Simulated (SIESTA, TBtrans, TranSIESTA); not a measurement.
# Green-function transport: Cu(111) with the stacking steps -, first of a series, part 2 of 2

Aim: the trend of the conductance over a series that starts from Cu(111) with the stacking steps -. The current runs along the third cell vector; the first and last atoms are layers of the leads.

SIESTA 5.4.2, TranSIESTA 5.4.2 and TBtrans 5.4.2; PBE, numerical atomic orbitals (DZP), PseudoDojo norm-conserving files converted to PSML; Green functions with half-infinite leads (the session's first sound run).

So far, transmission at the Fermi level: step 4 (T(E) at 0 V, 14 atoms, case reversed stacking steps 1) 0.760; step 6 (16 atoms, case reversed stacking steps 2) 0.783; step 8 (15 atoms, case reversed stacking steps 3) 0.763.

In doubt: a PseudoDojo file used here is known to give poor structures and forces (steps 4, 6, 8, 9, 10, 11, 12, 13), which bears on pressures, cells, forces and phonons.

## 9. The junction at zero bias, 17 atoms, case reversed stacking steps 4

This step: PBE, numerical atomic orbitals (DZP), PseudoDojo norm-conserving files converted to PSML; open system by non-equilibrium Green functions (TranSIESTA 5.4.2).

System of this step: Cu(111) with the stacking steps - - - -. The cell holds 17 atoms: 17 Cu. Cell: a = 2.574 Å, b = 2.574 Å, c = 35.726 Å, α = 90.0°, β = 90.0°, γ = 60.0°. Regions: left electrode layer, 3 atoms (3 Cu); scattering region, 11 atoms (11 Cu); right electrode layer, 3 atoms (3 Cu). The structure's axis is c.

Changed here: reversed stacking steps 4.

Input file DEV.fdf:

```
SystemLabel DEV
NumberOfAtoms 17
NumberOfSpecies 1
%block ChemicalSpeciesLabel
  1 29 Cu
%endblock ChemicalSpeciesLabel
LatticeConstant 1.0 Ang
%block LatticeVectors
  2.573869 0.000000 0.000000
  1.286934 2.229036 0.000000
  0.000000 0.000000 35.726435
%endblock LatticeVectors
AtomicCoordinatesFormat Ang
%block AtomicCoordinatesAndAtomicSpecies
  0.000000 0.000000 1.050777 1
  1.286934 0.743012 3.152332 1
  2.573869 1.486024 5.253887 1
  0.000000 0.000000 7.355442 1
  1.286934 0.743012 9.456997 1
  2.573869 1.486024 11.558552 1
  1.286934 0.743012 13.660107 1
  0.000000 0.000000 15.761662 1
  2.573869 1.486024 17.863217 1
  1.286934 0.743012 19.964772 1
  2.573869 1.486024 22.066327 1
  0.000000 0.000000 24.167882 1
  1.286934 0.743012 26.269437 1
  2.573869 1.486024 28.370992 1
  0.000000 0.000000 30.472547 1
  1.286934 0.743012 32.574102 1
  2.573869 1.486024 34.675657 1
%endblock AtomicCoordinatesAndAtomicSpecies
XC.Functional GGA
XC.Authors PBE
PAO.BasisSize DZP
PAO.EnergyShift 0.01 Ry
PAO.SplitNorm 0.15
Mesh.Cutoff 300 Ry
ElectronicTemperature 300 K
Spin non-polarized
MaxSCFIterations 200
SCF.MustConverge true
SCF.DM.Tolerance 0.002
SCF.H.Tolerance 0.03 eV
TS.SCF.DM.Tolerance 0.0001
TS.SCF.H.Tolerance 2.205e-04 Ry
SCF.Mixer.Method Pulay
SCF.Mixer.Weight 0.05
SCF.Mixer.History 10
WriteMullikenPop 1
%block kgrid.MonkhorstPack
  10 0 0 0.0
  0 10 0 0.0
  0 0 2 0.0
%endblock kgrid.MonkhorstPack
%block TS.Elecs
  Left
  Right
%endblock TS.Elecs
%block TS.Elec.Left
  HS ELEC.TSHS
  DM-init bulk
  chemical-potential Left
  semi-inf-direction -A3
  electrode-position 1
  bulk true
  Eta 0.0001 eV
  Out-of-core true
  tbt.Out-of-core false
%endblock TS.Elec.Left
%block TS.Elec.Right
  HS ELEC.TSHS
  DM-init bulk
  chemical-potential Right
  semi-inf-direction +A3
  electrode-position end -1
  bulk true
  Eta 0.0001 eV
  Out-of-core true
  tbt.Out-of-core false
%endblock TS.Elec.Right
%block TS.ChemPots
  Left
  Right
%endblock TS.ChemPots
%block TS.ChemPot.Left
  mu V/2
  contour.eq
    begin
      C-Left
      T-Left
    end
%endblock TS.ChemPot.Left
%block TS.Contour.C-Left
  part circle
  from -130.0 eV + V/2 to -10 kT + V/2
  points 40
  method g-legendre
%endblock TS.Contour.C-Left
%block TS.Contour.T-Left
  part tail
  from prev to inf
  points 10
  method g-fermi
%endblock TS.Contour.T-Left
%block TS.ChemPot.Right
  mu -V/2
  contour.eq
    begin
      C-Right
      T-Right
    end
%endblock TS.ChemPot.Right
%block TS.Contour.C-Right
  part circle
  from -130.0 eV - V/2 to -10 kT - V/2
  points 40
  method g-legendre
%endblock TS.Contour.C-Right
%block TS.Contour.T-Right
  part tail
  from prev to inf
  points 10
  method g-fermi
%endblock TS.Contour.T-Right
TS.Elecs.Neglect.Principal true
TS.Contours.Eq.Pole 2.5 eV
%block TS.Contours.nEq
  neq
%endblock TS.Contours.nEq
%block TS.Contour.nEq.neq
  part line
  from -|V|/2 - 5 kT to |V|/2 + 5 kT
  delta 0.02 eV
  method mid-rule
%endblock TS.Contour.nEq.neq
Diag.ParallelOverK true
SaveElectrostaticPotential true
DM.UseSaveDM true
SolutionMethod transiesta
TS.Voltage 0 eV
TS.SCF.dQ.Converge false
TS.Contours.nEq.Eta 0.005 eV
```

The run is started by

```
> OMP_NUM_THREADS=1 mpirun -n 4 siesta DEV.fdf > s3.scf0.out
```

It took 3.2 min on 4 MPI ranks of Arm Neoverse V1, shared host; peak memory 0.84 GiB.

The open region is not held to a fixed charge; it ends 3.8e-4 electron under neutrality, which is small.

## 10. Transmission at zero bias, 17 atoms, case reversed stacking steps 4

This step: PBE, numerical atomic orbitals (DZP), PseudoDojo norm-conserving files converted to PSML; open system by non-equilibrium Green functions (TBtrans 5.4.2).

Input file TBT.fdf:

```
TS.Voltage 0 eV
%block TBT.k
  20 0 0 0.0
  0 20 0 0.0
  0 0 1 0.0
%endblock TBT.k
%block TBT.Contour.line
  from -1.02 eV to 1.02 eV
  delta 0.04 eV
  method mid-rule
%endblock TBT.Contour.line
TBT.T.Bulk true
TBT.DOS.Gf true
TBT.T.Eig 0
TBT.Elecs.Eta 0.0001 eV
%include DEV.fdf
```

The run is started by

```
> OMP_NUM_THREADS=1 mpirun -n 4 tbtrans TBT.fdf > s3.tbt0.out
```

It took 65 s on 4 MPI ranks; peak memory 0.2 GiB.

One spin. Transmission against energy, zero at the Fermi level:

| energy (eV) | transmission |
| --- | --- |
| -1.000 | 0.588 |
| -0.960 | 0.601 |
| -0.880 | 0.618 |
| -0.840 | 0.640 |
| -0.800 | 0.641 |
| -0.720 | 0.648 |
| -0.680 | 0.652 |
| -0.640 | 0.656 |
| -0.560 | 0.668 |
| -0.520 | 0.664 |
| -0.440 | 0.682 |
| -0.400 | 0.693 |
| -0.360 | 0.705 |
| -0.280 | 0.739 |
| -0.240 | 0.778 |
| -0.200 | 0.773 |
| -0.120 | 0.768 |
| -0.080 | 0.766 |
| -0.040 | 0.752 |
| 0.000 | 0.754 |
| 0.040 | 0.757 |
| 0.080 | 0.762 |
| 0.120 | 0.769 |
| 0.200 | 0.768 |
| 0.240 | 0.771 |
| 0.280 | 0.773 |
| 0.360 | 0.777 |
| 0.400 | 0.778 |
| 0.440 | 0.781 |
| 0.520 | 0.800 |
| 0.560 | 0.803 |
| 0.600 | 0.856 |
| 0.640 | 0.829 |
| 0.680 | 0.828 |
| 0.720 | 0.828 |
| 0.800 | 0.832 |
| 0.840 | 0.834 |
| 0.880 | 0.836 |
| 0.960 | 0.825 |
| 1.000 | 0.826 |

The conductance is 0.756 G0, 0.65 % under that of the case reversed stacking steps 1. Per area that is a resistance of 9.8e-4 Ω µm², or 0.0561 fΩ m² once the contact resistance of the lead's 0.8022 channels (thermal mean) is taken off.

## 11. The junction at zero bias, 19 atoms, case reversed stacking steps 5

This step: PBE, numerical atomic orbitals (DZP), PseudoDojo norm-conserving files converted to PSML; open system by non-equilibrium Green functions (TranSIESTA 5.4.2).

System of this step: Cu(111) with the stacking steps - - - - -. The cell holds 19 atoms: 19 Cu. Its edges and angles: a = 2.574 Å, b = 2.574 Å, c = 39.930 Å, α = 90.0°, β = 90.0°, γ = 60.0°. Regions: left electrode layer, 3 atoms (3 Cu); scattering region, 13 atoms (13 Cu); right electrode layer, 3 atoms (3 Cu). The structure's axis is c.

Changed here: reversed stacking steps 5.

DEV.fdf, as its differences from that of step 9:

```diff
@@ -1,3 +1,3 @@
 SystemLabel DEV
-NumberOfAtoms 17
+NumberOfAtoms 19
 NumberOfSpecies 1
@@ -10,3 +10,3 @@
   1.286934 2.229036 0.000000
-  0.000000 0.000000 35.726435
+  0.000000 0.000000 39.929545
 %endblock LatticeVectors
@@ -24,9 +24,11 @@
   1.286934 0.743012 19.964772 1
-  2.573869 1.486024 22.066327 1
-  0.000000 0.000000 24.167882 1
-  1.286934 0.743012 26.269437 1
-  2.573869 1.486024 28.370992 1
-  0.000000 0.000000 30.472547 1
-  1.286934 0.743012 32.574102 1
-  2.573869 1.486024 34.675657 1
+  0.000000 0.000000 22.066327 1
+  1.286934 0.743012 24.167882 1
+  2.573869 1.486024 26.269437 1
+  0.000000 0.000000 28.370992 1
+  1.286934 0.743012 30.472547 1
+  2.573869 1.486024 32.574102 1
+  0.000000 0.000000 34.675657 1
+  1.286934 0.743012 36.777212 1
+  2.573869 1.486024 38.878767 1
 %endblock AtomicCoordinatesAndAtomicSpecies
```

The run is started by

```
> OMP_NUM_THREADS=1 mpirun -n 4 siesta DEV.fdf > s4.scf0.out
```

The job ended after 4.3 min (4 MPI ranks; peak memory 0.88 GiB).

The open region is not held to a fixed charge; it ends 7.2e-4 electron under neutrality, which is small.

## 12. T(E) at 0 V, 19 atoms, case reversed stacking steps 5

This step: PBE, numerical atomic orbitals (DZP), PseudoDojo norm-conserving files converted to PSML; open system by non-equilibrium Green functions (TBtrans 5.4.2).

TBT.fdf is that of step 10.

The run is started by

```
> OMP_NUM_THREADS=1 mpirun -n 4 tbtrans TBT.fdf > s4.tbt0.out
```

Run time: 68 s. Hardware: 4 MPI ranks; peak memory 0.21 GiB.

One spin. Table of transmission by energy, zero at the Fermi level:

```
energy (eV)  transmission
     -1.000         0.585
     -0.960         0.583
     -0.880         0.597
     -0.840         0.628
     -0.800         0.639
     -0.720         0.652
     -0.680         0.659
     -0.640         0.666
     -0.560         0.671
     -0.520         0.664
     -0.440         0.683
     -0.400         0.692
     -0.360         0.705
     -0.280         0.726
     -0.240         0.755
     -0.200         0.751
     -0.120         0.757
     -0.080         0.762
     -0.040         0.754
      0.000         0.761
      0.040         0.770
      0.080         0.780
      0.120         0.791
      0.200         0.780
      0.240         0.777
      0.280         0.773
      0.360         0.766
      0.400         0.763
      0.440         0.766
      0.520         0.794
      0.560         0.794
      0.600         0.854
      0.640         0.828
      0.680         0.833
      0.720         0.837
      0.800         0.841
      0.840         0.841
      0.880         0.842
      0.960         0.825
      1.000         0.823
```

The conductance is 0.763 G0, within 0.5 % of that of the case reversed stacking steps 1. Per area that is a resistance of 9.7e-4 Ω µm², or 0.0469 fΩ m² once the contact resistance of the lead's 0.8022 channels (thermal mean) is taken off.

## 13. The junction at zero bias, 20 atoms, case reversed stacking steps 7

This step: PBE, numerical atomic orbitals (DZP), PseudoDojo norm-conserving files converted to PSML; open system by non-equilibrium Green functions (TranSIESTA 5.4.2).

System of this step: Cu(111) with the stacking steps - - - - - - -. The cell holds 20 atoms: 20 Cu. Cell: a = 2.574 Å, b = 2.574 Å, c = 42.031 Å, α = 90.0°, β = 90.0°, γ = 60.0°. Regions: left electrode layer, 3 atoms (3 Cu); scattering region, 14 atoms (14 Cu); right electrode layer, 3 atoms (3 Cu). The structure's axis is c.

Changed here: reversed stacking steps 7.

DEV.fdf, as its differences from that of step 11:

```diff
@@ -1,3 +1,3 @@
 SystemLabel DEV
-NumberOfAtoms 19
+NumberOfAtoms 20
 NumberOfSpecies 1
@@ -10,3 +10,3 @@
   1.286934 2.229036 0.000000
-  0.000000 0.000000 39.929545
+  0.000000 0.000000 42.031100
 %endblock LatticeVectors
@@ -25,10 +25,11 @@
   0.000000 0.000000 22.066327 1
-  1.286934 0.743012 24.167882 1
-  2.573869 1.486024 26.269437 1
-  0.000000 0.000000 28.370992 1
-  1.286934 0.743012 30.472547 1
-  2.573869 1.486024 32.574102 1
-  0.000000 0.000000 34.675657 1
-  1.286934 0.743012 36.777212 1
-  2.573869 1.486024 38.878767 1
+  2.573869 1.486024 24.167882 1
+  1.286934 0.743012 26.269437 1
+  2.573869 1.486024 28.370992 1
+  0.000000 0.000000 30.472547 1
+  1.286934 0.743012 32.574102 1
+  2.573869 1.486024 34.675657 1
+  0.000000 0.000000 36.777212 1
+  1.286934 0.743012 38.878767 1
+  2.573869 1.486024 40.980322 1
 %endblock AtomicCoordinatesAndAtomicSpecies
```

The run is started by

```
> OMP_NUM_THREADS=1 mpirun -n 4 siesta DEV.fdf > s5.scf0.out
```

The job ended after 4.7 min (4 MPI ranks; peak memory 0.9 GiB).

The open region is not held to a fixed charge; it ends 7.9e-4 electron over neutrality, which is small.

## 14. T(E) at 0 V, 20 atoms, case reversed stacking steps 7

This step: PBE, numerical atomic orbitals (DZP), PseudoDojo norm-conserving files converted to PSML; open system by non-equilibrium Green functions (TBtrans 5.4.2).

TBT.fdf is that of step 12.

The run is started by

```
> OMP_NUM_THREADS=1 mpirun -n 4 tbtrans TBT.fdf > s5.tbt0.out
```

Elapsed: 69 s, on 4 MPI ranks; peak memory 0.22 GiB.

One spin. Table of transmission by energy, zero at the Fermi level:

| energy (eV) | transmission |
| --- | --- |
| -1.000 | 0.569 |
| -0.960 | 0.555 |
| -0.880 | 0.590 |
| -0.840 | 0.652 |
| -0.800 | 0.654 |
| -0.720 | 0.649 |
| -0.680 | 0.655 |
| -0.640 | 0.661 |
| -0.560 | 0.695 |
| -0.520 | 0.683 |
| -0.440 | 0.666 |
| -0.400 | 0.685 |
| -0.360 | 0.671 |
| -0.280 | 0.694 |
| -0.240 | 0.741 |
| -0.200 | 0.763 |
| -0.120 | 0.794 |
| -0.080 | 0.794 |
| -0.040 | 0.774 |
| 0.000 | 0.768 |
| 0.040 | 0.768 |
| 0.080 | 0.775 |
| 0.120 | 0.770 |
| 0.200 | 0.756 |
| 0.240 | 0.758 |
| 0.280 | 0.762 |
| 0.360 | 0.775 |
| 0.400 | 0.780 |
| 0.440 | 0.784 |
| 0.520 | 0.794 |
| 0.560 | 0.788 |
| 0.600 | 0.846 |
| 0.640 | 0.821 |
| 0.680 | 0.829 |
| 0.720 | 0.835 |
| 0.800 | 0.838 |
| 0.840 | 0.839 |
| 0.880 | 0.841 |
| 0.960 | 0.826 |
| 1.000 | 0.823 |

The conductance is 0.772 G0, 1.4 % over that of the case reversed stacking steps 1. Per area that is a resistance of 9.6e-4 Ω µm², or 0.0360 fΩ m² once the contact resistance of the lead's 0.8022 channels (thermal mean) is taken off.

## 15. Self-consistent junction, 0 V, 22 atoms, case reversed stacking steps 8

This step: PBE, numerical atomic orbitals (DZP), PseudoDojo norm-conserving files converted to PSML; open system by non-equilibrium Green functions (TranSIESTA 5.4.2).

System of this step: Cu(111) with the stacking steps - - - - - - - -. The cell holds 22 atoms: 22 Cu. Cell: a = 2.574 Å, b = 2.574 Å, c = 46.234 Å, α = 90.0°, β = 90.0°, γ = 60.0°. Regions: left electrode layer, 3 atoms (3 Cu); scattering region, 16 atoms (16 Cu); right electrode layer, 3 atoms (3 Cu). The structure's axis is c.

Changed here: reversed stacking steps 8.

DEV.fdf, as its differences from that of step 13:

```diff
@@ -1,3 +1,3 @@
 SystemLabel DEV
-NumberOfAtoms 20
+NumberOfAtoms 22
 NumberOfSpecies 1
@@ -10,3 +10,3 @@
   1.286934 2.229036 0.000000
-  0.000000 0.000000 42.031100
+  0.000000 0.000000 46.234210
 %endblock LatticeVectors
@@ -27,9 +27,11 @@
   1.286934 0.743012 26.269437 1
-  2.573869 1.486024 28.370992 1
-  0.000000 0.000000 30.472547 1
-  1.286934 0.743012 32.574102 1
-  2.573869 1.486024 34.675657 1
-  0.000000 0.000000 36.777212 1
-  1.286934 0.743012 38.878767 1
-  2.573869 1.486024 40.980322 1
+  0.000000 0.000000 28.370992 1
+  1.286934 0.743012 30.472547 1
+  2.573869 1.486024 32.574102 1
+  0.000000 0.000000 34.675657 1
+  1.286934 0.743012 36.777212 1
+  2.573869 1.486024 38.878767 1
+  0.000000 0.000000 40.980322 1
+  1.286934 0.743012 43.081877 1
+  2.573869 1.486024 45.183432 1
 %endblock AtomicCoordinatesAndAtomicSpecies
```

The run is started by

```
> OMP_NUM_THREADS=1 mpirun -n 4 siesta DEV.fdf > s6.scf0.out
```

Wall time 10 min (4 MPI ranks); peak memory 0.94 GiB.

The open region is not held to a fixed charge; it ends 0.0014 electron over neutrality, which is small.

## 16. Transmission at zero bias, 22 atoms, case reversed stacking steps 8

This step: PBE, numerical atomic orbitals (DZP), PseudoDojo norm-conserving files converted to PSML; open system by non-equilibrium Green functions (TBtrans 5.4.2).

TBT.fdf is that of step 14.

The run is started by

```
> OMP_NUM_THREADS=1 mpirun -n 4 tbtrans TBT.fdf > s6.tbt0.out
```

It took 71 s on 4 MPI ranks; peak memory 0.22 GiB.

One spin. Table of transmission by energy, zero at the Fermi level:

energy (eV), transmission and a bar from the least value:
```
   -1.000      0.552 
   -0.920      0.586 ###
   -0.800      0.640 #########
   -0.720      0.655 ##########
   -0.600      0.695 ##############
   -0.520      0.653 ##########
   -0.440      0.663 ###########
   -0.320      0.704 ###############
   -0.240      0.765 #####################
   -0.160      0.793 ########################
   -0.040      0.755 ####################
    0.000      0.758 ####################
    0.040      0.773 ######################
    0.160      0.757 ####################
    0.240      0.768 #####################
    0.320      0.775 ######################
    0.440      0.774 ######################
    0.520      0.783 #######################
    0.600      0.856 ##############################
    0.720      0.835 ############################
    0.800      0.837 ############################
    0.920      0.836 ############################
    1.000      0.825 ###########################
```

The conductance is 0.764 G0, within 0.5 % of that of the case reversed stacking steps 1. Per area that is a resistance of 9.7e-4 Ω µm², or 0.0465 fΩ m² once the contact resistance of the lead's 0.8022 channels (thermal mean) is taken off.

## 17. Side by side

The series side by side:

```
                     case  conductance (G₀)
reversed stacking steps 1            0.7612
reversed stacking steps 2            0.7836
reversed stacking steps 3            0.7653
reversed stacking steps 4            0.7562
reversed stacking steps 5            0.7634
reversed stacking steps 7            0.7721
reversed stacking steps 8            0.7637
```

The runs together. Table of transmission by energy, zero at the Fermi level:

```csv
energy (eV),reversed stacking steps 1,reversed stacking steps 2,reversed stacking steps 3,reversed stacking steps 5,reversed stacking steps 7,reversed stacking steps 8
-1.000,0.556,0.558,0.566,0.585,0.569,0.552
-0.920,0.570,0.579,0.607,0.599,0.585,0.586
-0.800,0.639,0.667,0.650,0.639,0.654,0.640
-0.680,0.655,0.674,0.651,0.659,0.655,0.661
-0.600,0.661,0.678,0.653,0.669,0.672,0.695
-0.520,0.651,0.666,0.644,0.664,0.683,0.653
-0.400,0.658,0.677,0.670,0.692,0.685,0.675
-0.280,0.690,0.710,0.727,0.726,0.694,0.707
-0.200,0.747,0.780,0.792,0.751,0.763,0.790
-0.120,0.761,0.792,0.784,0.757,0.794,0.781
0.000,0.760,0.783,0.763,0.761,0.768,0.758
0.120,0.771,0.782,0.765,0.791,0.770,0.770
0.200,0.762,0.766,0.757,0.780,0.756,0.761
0.280,0.768,0.767,0.763,0.773,0.762,0.773
0.400,0.774,0.768,0.768,0.763,0.780,0.772
0.520,0.792,0.783,0.788,0.794,0.794,0.783
0.600,0.857,0.845,0.850,0.854,0.846,0.856
0.680,0.839,0.830,0.838,0.833,0.829,0.835
0.800,0.844,0.833,0.840,0.841,0.838,0.837
0.920,0.845,0.834,0.839,0.841,0.841,0.836
1.000,0.831,0.822,0.825,0.823,0.823,0.825
```

## 18. The series

This step: conductance over a series of junctions (SIESTA post-processed).

The members are gathered to read the trend.

Table of conductance by reversed stacking steps:

| reversed stacking steps | conductance (G0 = 2e²/h, a cell) |
| --- | --- |
| 1.00 | 0.761 |
| 2.00 | 0.784 |
| 3.00 | 0.765 |
| 4.00 | 0.756 |
| 5.00 | 0.763 |
| 7.00 | 0.772 |
| 8.00 | 0.764 |

## 19. Outcome

```json
{
  "conductance, reversed stacking steps 1": "0.761 G₀",
  "conductance, reversed stacking steps 8": "0.764 G₀"
}
```

The conductance goes from 0.761 to 0.764 G0 as the reversed stacking steps goes from 1 to 8, hardly changing. In the case reversed stacking steps 1 the junction passes 95 % of what the lead's channels allow, close to ballistic. The geometry stands as built, unrelaxed. The transverse mesh and the energy step were not refined, so the conductance is not shown to be converged. TranSIESTA warns that the electrodes have fewer than the 20 k-points along the current that it recommends. Of the session's 25 records, 9 are not shown: repeated electrode runs and relaxations, cycles of the same form as earlier ones, some side tests of settings, or summaries that rest on unsound runs.

[Logs are printed without paths, hosts, clocks, repeated set-up lines and the standing remarks that a program may print on its own settings, such as how far it seeks lower states.]

[Hosts, paths, dates, database ids (printed as entryN), source tags and the programs' standing remarks are cut or masked in the printed files.]
